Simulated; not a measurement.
# Molecular dynamics of Janus WSSe antidot lattice, bare edges, S on Se sites (39 atoms), part 2 of 2

Wanted: a short trajectory of Janus WSSe antidot lattice, bare edges, S on Se sites (39 atoms) with its pair distributions.

Kohn-Sham DFT, PBE, PAW (set soft_2, large core), plane waves.

The cell: 13 W, 18 S and 8 Se. The main run has no spin polarisation. Sampling is at Γ alone, for a cell whose shortest periodic width is 11 Å. Spin–orbit coupling is left out.

So far. Step 2 (Dynamics at 600 K): Over the second half of 212 fs the temperature averages 611 K with swings of 37 K r.m.s. The conserved energy stays within 0.11 meV/atom, peak to peak. From first frame to last Se has the largest mean square displacement, 0.19 Å² at the end; the farthest move is 1.01 Å. The run spans 0.21 ps, too short for its means to be equilibrium values.

**3. Structure statistics late in the run**

The g(r) is a mean over the second half; what follows it is taken at the last frame.

Mean of 15 frames; normalised to the volume that the atoms fill. Pair distribution functions g(r), in bins of 0.2 Å:

```csv
r (Å),total,S-S,S-W,S-Se,W-W,W-Se,Se-Se
2.10,0.02,0.00,0.06,0.00,0.00,0.00,0.00
2.30,1.40,0.00,4.53,0.00,0.00,0.04,0.00
2.50,2.89,0.00,6.48,0.00,0.00,6.60,0.00
2.70,0.69,0.00,0.42,0.00,0.00,4.07,0.00
2.90,0.36,0.61,0.00,0.27,1.59,0.03,0.00
3.10,1.55,3.44,0.00,1.17,4.53,0.00,2.17
3.30,1.79,3.65,0.00,1.56,4.16,0.00,6.06
3.50,0.73,0.93,0.08,0.67,1.74,0.15,3.96
3.70,0.19,0.00,0.18,0.09,0.20,0.36,0.98
3.90,0.48,0.02,1.11,0.00,0.00,0.81,0.54
4.10,0.70,0.06,1.62,0.00,0.00,1.30,0.24
4.30,0.48,0.68,0.72,0.21,0.00,0.51,0.04
4.50,0.60,1.02,0.12,1.54,0.00,0.36,0.00
4.70,0.53,0.56,0.02,1.98,0.00,0.18,0.00
4.90,0.41,0.03,0.83,0.58,0.00,0.30,0.03
5.10,0.72,0.00,1.75,0.18,0.06,0.97,0.34
5.30,0.78,0.28,1.25,0.23,0.34,1.81,0.19
5.50,0.66,0.84,0.37,0.28,1.52,0.85,0.64
5.70,0.45,0.77,0.03,0.35,1.29,0.18,0.95
5.90,0.19,0.25,0.01,0.30,0.51,0.06,0.29
6.10,0.20,0.33,0.01,0.34,0.32,0.09,0.30
6.30,0.46,0.96,0.04,0.59,0.89,0.09,0.47
6.50,0.59,0.94,0.20,1.04,0.67,0.15,0.76
6.70,0.52,0.44,0.54,0.70,0.55,0.34,0.61
6.90,0.51,0.22,0.89,0.37,0.16,0.71,0.13
7.10,0.44,0.35,0.57,0.37,0.08,0.73,0.20
7.30,0.29,0.19,0.33,0.56,0.00,0.31,0.00
7.50,0.29,0.11,0.43,0.36,0.00,0.41,0.18
```

Bonds by pair of elements; cutoffs follow the first minimum of g(r), held within bounds set by covalent radii, and pairs that aren't listed don't count as bonded:

```
pair A-B  cutoff (Å)  bonds  mean length (Å)  spread (Å)  shortest (Å)  B about A  A about B
     S-W        3.12     49             2.41       0.084          2.25       2.72       3.77
    W-Se         3.3     23             2.62       0.089          2.43       1.77       2.88
```

How many atoms have how many bonded neighbours:

```
element  mean  2   3  4   6
      S  2.72  5  13  0   0
     Se  2.88  1   7  0   0
      W  5.54  0   0  3  10
```

Bond angles (no mean is given where the spread exceeds 20°):

```csv
angle,count,mean (°),spread (°)
S-W-S,77,-,-
S-W-Se,75,-,-
W-S-W,44,83.4,6.3
W-Se-W,22,76.5,5
Se-W-Se,16,80.7,7.9
```

Bond length by coordination (bonds to H left out):

```
element  coordination  atoms  mean bond length (Å)
      S             2      5                  2.41
      S             3     13                  2.41
     Se             2      1                  2.63
     Se             3      7                  2.62
      W             4      3                  2.43
      W             6     10                  2.49
```

For some of the pairs, g(r) has its first main peak near 3.22 Å (S-S), 2.42 Å (S-W), 3.38 Å (S-Se), 3.14 Å (W-W), 2.60 Å (W-Se) and 3.37 Å (Se-Se). By these cutoffs 72 % of S atoms have 3, 88 % of Se atoms have 3 and 77 % of W atoms have 6 bonded neighbours.

**4. Single point at the last frame**

The last frame is solved again with fuller output, to read the electronic structure of a thermally displaced geometry.

File input.yaml:

```yaml
crystal:
  lattice:
    - [12.88, 0.0, 0.0]
    - [0.0, 11.15441, 0.0]
    - [0.0, 0.0, 13.23]
  atoms:
    - { symbol: W, position: [0.99944, 0.16817, 0.50922] }
    - { symbol: S, position: [0.12348, 0.09303, 0.6336] }
    - { symbol: S, position: [0.13308, 0.09966, 0.40682] }
    - { symbol: W, position: [0.15075, 0.42429, 0.51825] }
    [... 29 atom lines left out ...]
    - { symbol: W, position: [0.7761, 0.65977, 0.48392] }
    - { symbol: S, position: [0.87744, 0.57879, 0.62311] }
    - { symbol: Se, position: [0.88977, 0.56289, 0.35687] }
    - { symbol: W, position: [0.86402, 0.91157, 0.49309] }
    - { symbol: S, position: [0.7455, 0.81951, 0.60858] }
    - { symbol: Se, position: [0.75003, 0.81329, 0.35237] }
kpoints:
  mp_grid: { grid: [1, 1, 1] }
hamiltonian:
  xc: pbe
  pseudopotentials: { kind: paw, core: large }
scf:
  occupations: { method: gaussian, width: 0.025 }
output:
  forces: true
  populations: intrinsic
  dos:
    method: { smearing: { sigma: 0.08 } }
    de: 0.1
    projected: { site_lists: { S: [S], Se: [Se], W: [W] } }
  eigenvalues: true
  write_density: true
  write_potential: true
  volumetric_format: npy
  elf: true
```

On the command line:

```sh
dft run input.yaml --threads 4 --pin off --max-ram 8192MiB --backend cpu --events-out ev --progress --plain --runs-dir out
```

Numbers of over 12 decimals in the logs are rounded to 6 here.

The program printed:

```text
[...]
Crystal: 39 atoms, lattice volume = 1900.738 Å³
Basis set: ecut = 420 eV, 37127 PW (Γ), exchange–correlation on 180×150×180 points (8 copies of the dense FFT grid, shifted against one another)
Bands: 208, of which v1, the nominal top of the filled ones, is band 169 counted from 1 (168 counted from 0)
Symmetry: 1 space group operations
[...]
k-points: 1
[...]
SCF iter   1: F=—  HF=-171884.581167 eV  |F-HF|=—  |Δ(HF+E_count)|=         —  Δρ=3.14e-2  dr2=3.28e1  ethr=3.10e-3  ⟨swp⟩=8.0  Hψ=1000  notcnv=0
[...]
SCF iter  18: F=-171877.019907 eV  HF=-171877.019907 eV  |F-HF|=3.31e-8  |Δ(HF+E_count)|=   1.22e-8  Δρ=1.10e-6  dr2=4.76e-8  ethr=2.96e-11  ⟨swp⟩=23.0  Hψ=2078  notcnv=0
SCF 1 converged in 18 iterations: F = -171877.019907 eV  dr2 = 4.76e-8
[...]
WARN: The output density's exchange-correlation potential varies sharply where the density is thin. Do not read a vacuum level from v_tot or v_xc, or from such a field of the output density. On a cell that repeats whose density bears no net charge and no dipole along the vacuum's axis use v_es (v_loc + v_h of the components); [...]
SCF converged after 18 iterations
Free energy (F): -171877.019907 eV
[...]
Internal energy: -171877.007325 eV  (E = F + TS)
E sigma→0 (E₀):  -171877.013616 eV
Entropy (-TS):   -0.012582 eV (-0.323 meV/atom)
Fermi energy:    1.150285 eV
[...]
--- Forces (eV/Å), atoms counted from 1 ---
  atom   1  W      0.02544539     0.25905899    -0.87769131
  atom   2  S     -1.00966139    -0.65988227     0.46415197
  atom   3  S      0.68301895     1.01997758    -2.16342747
  atom   4  W     -0.54981206    -0.13204481    -0.83120910
  atom   5  S     -0.30222371     0.72700242     0.63093766
  atom   6  Se    -0.51509058    -0.31783426     1.39386367
  atom   7  W      0.24054030     0.20471887    -0.80112824
  atom   8  S     -1.02504483     0.56338260    -0.22251709
  atom   9  Se     1.07837352     0.52867644     1.31513643
  atom  10  W     -1.31206667    -2.13670925     3.02711409
  atom  11  S      0.04883310     0.53774696     0.16951079
  atom  12  Se     0.14171813    -0.16698619     1.04086585
  atom  13  W     -0.18935413     0.86042619    -1.08999480
  atom  14  S      0.86430037     0.10327405     1.85453461
[...]
atom  38  S     -0.28935976    -0.23839814    -0.81117819
  atom  39  Se    -0.87046520     0.95909543     0.37158994
  max |Σ_I F_I| component: 6.24e-5 eV/Å
--- Band table (eV) ---
[...]
--- intrinsic populations: 39 sites ---
  site symbol       q [e]
     0      W     13.5813
     1      S      6.1940
     2      S      6.1128
[...]
38     Se      6.2231
  spilling = -0.000000 (of n_electrons = 338.000000)
```

Elapsed: 22 s, on 4 threads of Arm Neoverse V1, shared host; peak memory 1.6 GiB.

The program notes that the exchange-correlation potential is rough where the density is thin.

Read from the output:

| Item | Value |
| --- | --- |
| free energy | -171877.0199 eV |
| free energy per atom | -4407.1031 eV/atom |
| SCF cycles | 18 |
| r.m.s. force component | 0.9208 eV/Å |
| longest force | 3.931 eV/Å |
| Fermi energy | 1.15 eV |
| levels partly filled by over 2 per cent | 2 |

Neighbours are counted within 3.12 Å (S-W), 3.30 Å (W-Se), the cutoffs taken from the dynamics.

Length of the force by element and coordination:

```csv
element,coordination,atoms,mean length of the force (eV/Å),spread,least,most
S,all,18,1.47,0.739,0.566,3.11
S,2,5,1.09,0.607,0.584,1.98
S,3,13,1.62,0.734,0.566,3.11
Se,all,8,1.03,0.453,0.419,1.78
Se,2,1,0.773,0,0.773,0.773
Se,3,7,1.06,0.473,0.419,1.78
W,all,13,1.55,0.826,0.685,3.93
W,4,3,1.97,0.391,1.57,2.50
W,6,10,1.43,0.880,0.685,3.93
```

Intrinsic-atomic-orbital charges by element and coordination:

```csv
element,coordination,atoms,mean charge (e),spread,least,most
S,all,18,-0.215,0.0865,-0.402,-0.0714
S,2,5,-0.328,0.0584,-0.402,-0.239
S,3,13,-0.171,0.0467,-0.246,-0.0714
Se,all,8,-0.236,0.0791,-0.405,-0.126
Se,2,1,-0.405,0,-0.405,-0.405
Se,3,7,-0.212,0.0501,-0.277,-0.126
W,all,13,0.443,0.0376,0.374,0.504
W,4,3,0.474,0.0126,0.459,0.49
W,6,10,0.434,0.0376,0.374,0.504
```

States in the cell by windows of 0.5 eV, zero at the Fermi level; the larger projections on atomic orbitals stand beside the total:

```
from (eV)  to (eV)  total  W d  S p  Se p
      -10       -7    0.0  0.0  0.0   0.0
       -7     -6.5    2.8  0.6  1.5   0.2
     -6.5       -6    6.2  1.4  3.0   0.7
       -6     -5.5   15.7  4.6  7.5   1.8
     -5.5       -5   13.3  3.8  5.8   2.4
       -5     -4.5   14.6  3.7  5.9   3.3
     -4.5       -4   17.7  5.3  7.7   3.2
       -4     -3.5   15.6  4.4  6.9   3.4
     -3.5       -3   14.4  4.1  6.7   2.9
       -3     -2.5   17.3  5.5  7.2   3.8
     -2.5       -2   16.1  4.2  7.5   3.7
       -2     -1.5   14.6  4.9  5.6   3.4
     -1.5       -1   13.0  5.6  3.9   2.8
       -1     -0.5   12.6  6.3  4.3   1.5
     -0.5        0    7.3  3.4  2.8   0.8
        0      0.5    9.8  6.6  1.7   1.0
      0.5        1    4.8  3.1  0.7   0.4
        1      1.5   10.0  5.8  1.8   1.5
      1.5        2   13.6  8.5  2.4   1.6
```

The curve was stored every 0.100 eV, coarse against its broadening of 0.08 eV, so these counts are rough.

Between -26 and -10 eV lie 52 more states.

The stored curve holds about 233 of the 338 electrons; the rest, give or take the few that broadening carries across the Fermi level, lie in deeper levels below its range.

The levels nearest the highest filled one (over half full), pooled over k-points and spins:

```
level less the highest filled one (eV)  occupation
                                -0.607           2
                                -0.574           2
                                -0.438           2
                                -0.368           2
                                -0.129           2
                                     0        1.80
                                0.0449       0.204
                                 0.232           0
                                 0.314           0
                                 0.393           0
                                 0.480           0
                                 0.852           0
```

Planar average of the electrostatic potential energy along the normal, with the Fermi level as zero, after a running mean with a triangular window 4 Å wide at its base:

```
height (Å)  potential energy (eV)
       0.0                   5.18
       0.4                   5.15
       0.7                   5.14
       1.2                   5.11
       1.5                   5.08
       1.9                   5.02
       2.2                   4.92
       2.6                   4.53
       2.9                   4.00
       3.4                   2.75
       3.7                   1.65
       4.1                  -0.32
       4.6                  -2.56
       4.9                  -4.05
       5.3                  -5.98
       5.6                  -6.98
       6.0                  -8.09
       6.3                  -8.53
       6.8                  -8.57
       7.1                  -8.13
       7.5                  -6.92
       7.8                  -5.83
       8.2                  -3.84
       8.5                  -2.33
       9.0                  -0.06
       9.4                   1.88
       9.7                   2.93
      10.1                   4.14
      10.4                   4.68
      10.9                   5.11
      11.2                   5.21
      11.6                   5.25
      11.9                   5.25
      12.3                   5.23
      12.6                   5.21
      13.1                   5.19
```

ELF in the ac plane at fractional y = 0.082, with atoms of S and Se within 0.2 Å of it. It is the smooth field of the valence electrons, not physical close to the nuclei.

Ten even steps from '0' (0.00) to '9' (0.94), each cell a mean:
```
000000000000000000000000000000000000
000000000000000000000000000000000000
000000000000000000000000000000000000
000000000000000000000000000000000000
001222100000122200000121100000000000
015676410001467630002566420001343100
048999841015899962016899851015888510
169999972037999983038999972038999840
268623873148732784258733884268868862
258756862137854784248856873268415872
124555432223555542233566531147767741
322222222222332224652222222223333323
224666652136766643432333211124433322
147744773158624873246777631367667752
147744773158756863378214862376104862
026999972048999841377103872378547862
003789851016898510379989961169999851
000245410002453100268998730037887620
000001000000110000024665310003454200
000000000000000000001111000000111000
000000000000000000000000000000000000
000000000000000000000000000000000000
000000000000000000000000000000000000
000000000000000000000000000000000000
```
Columns run along a (12.9 Å), rows up along c (13.2 Å). Atoms in or near the plane, at fractional coordinates: S at (0.12, 0.63), S at (0.13, 0.41), S at (0.38, 0.63), S at (0.37, 0.41), S at (0.63, 0.63), Se at (0.61, 0.36), S at (0.87, 0.61).

Valence density in the ac plane at fractional y = 0.082, with atoms of S and Se within 0.2 Å of it. It is the smooth field of the valence electrons, not physical close to the nuclei.

Values in e/Å³, 13 rows by 16 columns, each cell a mean:
```
0.0 0.0 0.0 0.0 0.0 0.0 0.0 0.0 0.0 0.0 0.0 0.0 0.0 0.0 0.0 0.0
0.0 0.0 0.0 0.0 0.0 0.0 0.0 0.0 0.0 0.0 0.0 0.0 0.0 0.0 0.0 0.0
0.0 0.0 0.0 0.0 0.0 0.0 0.0 0.0 0.0 0.0 0.0 0.0 0.0 0.0 0.0 0.0
0.0 0.3 0.3 0.1 0.0 0.2 0.3 0.1 0.0 0.2 0.3 0.1 0.0 0.1 0.1 0.0
0.2 0.9 0.9 0.4 0.2 0.8 0.8 0.5 0.2 0.9 0.9 0.4 0.2 0.8 0.8 0.2
0.4 0.7 0.7 0.4 0.4 0.7 0.8 0.6 0.6 0.7 0.7 0.4 0.4 0.9 0.9 0.4
0.5 0.5 0.5 0.4 0.4 0.5 0.6 0.9 1.6 0.4 0.3 0.4 0.3 0.3 0.3 0.4
0.2 0.9 0.9 0.5 0.3 0.9 0.9 0.5 0.4 0.7 0.6 0.3 0.4 0.6 0.6 0.3
0.1 0.4 0.6 0.2 0.1 0.5 0.5 0.1 0.3 0.6 0.6 0.2 0.3 0.6 0.6 0.1
0.0 0.0 0.0 0.0 0.0 0.0 0.0 0.0 0.1 0.2 0.2 0.0 0.0 0.1 0.1 0.0
0.0 0.0 0.0 0.0 0.0 0.0 0.0 0.0 0.0 0.0 0.0 0.0 0.0 0.0 0.0 0.0
0.0 0.0 0.0 0.0 0.0 0.0 0.0 0.0 0.0 0.0 0.0 0.0 0.0 0.0 0.0 0.0
0.0 0.0 0.0 0.0 0.0 0.0 0.0 0.0 0.0 0.0 0.0 0.0 0.0 0.0 0.0 0.0
```
Columns run along a (12.9 Å), rows up along c (13.2 Å). Atoms in or near the plane, at fractional coordinates: S at (0.12, 0.63), S at (0.13, 0.41), S at (0.38, 0.63), S at (0.37, 0.41), S at (0.63, 0.63), Se at (0.61, 0.36), S at (0.87, 0.61).

Mean intrinsic-atomic-orbital charges: S -0.21, Se -0.24, W +0.44 e. Charges this small depend on the projection, at times even in sign. The potential slopes across the vacuum by 0.057 eV/Å: the slab bears a dipole, and with periodic images along the normal there is no flat vacuum level to read.

The surroundings of W34, which has 4 bonded neighbours where the commonest count for W is 6, nearest first, numbered as they follow in the input and with coordinates relative to it.

| atom | x | y | z | distance (Å) | bonds | intrinsic-atomic-orbital charge (e) | Fx | Fy | Fz (eV/Å) |
| --- | --- | --- | --- | --- | --- | --- | --- | --- | --- |
| W34 | 0.00 | 0.00 | 0.00 | 0.00 | 4 | 0.49 | -0.20 | -0.06 | 1.56 |
| S35 | 1.31 | -0.90 | 1.84 | 2.43 | 3 | -0.18 | -0.05 | -0.41 | -1.03 |
| S38 | -0.39 | 1.78 | 1.65 | 2.46 | 3 | -0.18 | -0.29 | -0.24 | -0.81 |
| Se39 | -0.34 | 1.71 | -1.74 | 2.46 | 3 | -0.22 | -0.87 | 0.96 | 0.37 |
| Se36 | 1.46 | -1.08 | -1.68 | 2.48 | 3 | -0.13 | 0.06 | 0.32 | 0.46 |
| W7 | 2.97 | -0.10 | 0.24 | 2.98 | 6 | 0.48 | 0.24 | 0.20 | -0.80 |
| W31 | 1.13 | -2.78 | 0.25 | 3.01 | 6 | 0.44 | 1.21 | 0.95 | 0.09 |
| W37 | 1.13 | 2.81 | 0.12 | 3.03 | 6 | 0.45 | 0.86 | -0.22 | -1.32 |
| W25 | -2.03 | 2.75 | 0.09 | 3.42 | 6 | 0.50 | -0.60 | -0.95 | 0.44 |
| Se33 | -1.04 | -3.20 | -1.08 | 3.53 | 2 | -0.41 | 0.44 | -0.48 | 0.42 |

The column of bonds counts only the pairs S-W within 3.12 Å, W-Se within 3.30 Å; other neighbours, such as metal atoms beside each other in a compound, aren't counted, and periodic images can show an atom twice.

**5. Summary of results**

```json
{
 "mean temperature, second half": "610.9 K",
 "temperature swing, second half": "36.7 K",
 "slope of the conserved energy against time, by least squares": "0.2171 meV/atom/ps",
 "free energy per atom": "-4407.1031 eV/atom",
 "r.m.s. force component": "0.9208 eV/Å",
 "wall time of the 2 DFT runs": "14 min"
}
```

What this shows: Over the second half of 212 fs the temperature averages 611 K with swings of 37 K r.m.s. The conserved energy stays within 0.11 meV/atom, peak to peak. The run spans 0.21 ps, too short for its means to be equilibrium values. With the cutoffs above, 72 % of S atoms have 3, 88 % of Se atoms have 3 and 77 % of W atoms have 6 bonded neighbours. Counting bands leaves a spacing of only 0.045 eV (at Γ alone), which the smearing bridges: 2 levels are partly filled by over 2 %, so a gap, if any, is small at this level.

**Limits.** The slab bears a dipole and has periodic images along its normal, so a spurious field crosses the vacuum.

[Logs are printed without paths, hosts, clocks, repeated set-up lines and the standing remarks that a program may print on its own settings, such as how far it seeks lower states.]

[Hosts, paths, dates, database ids (printed as entryN), source tags and the programs' standing remarks are cut or masked in the printed files.]
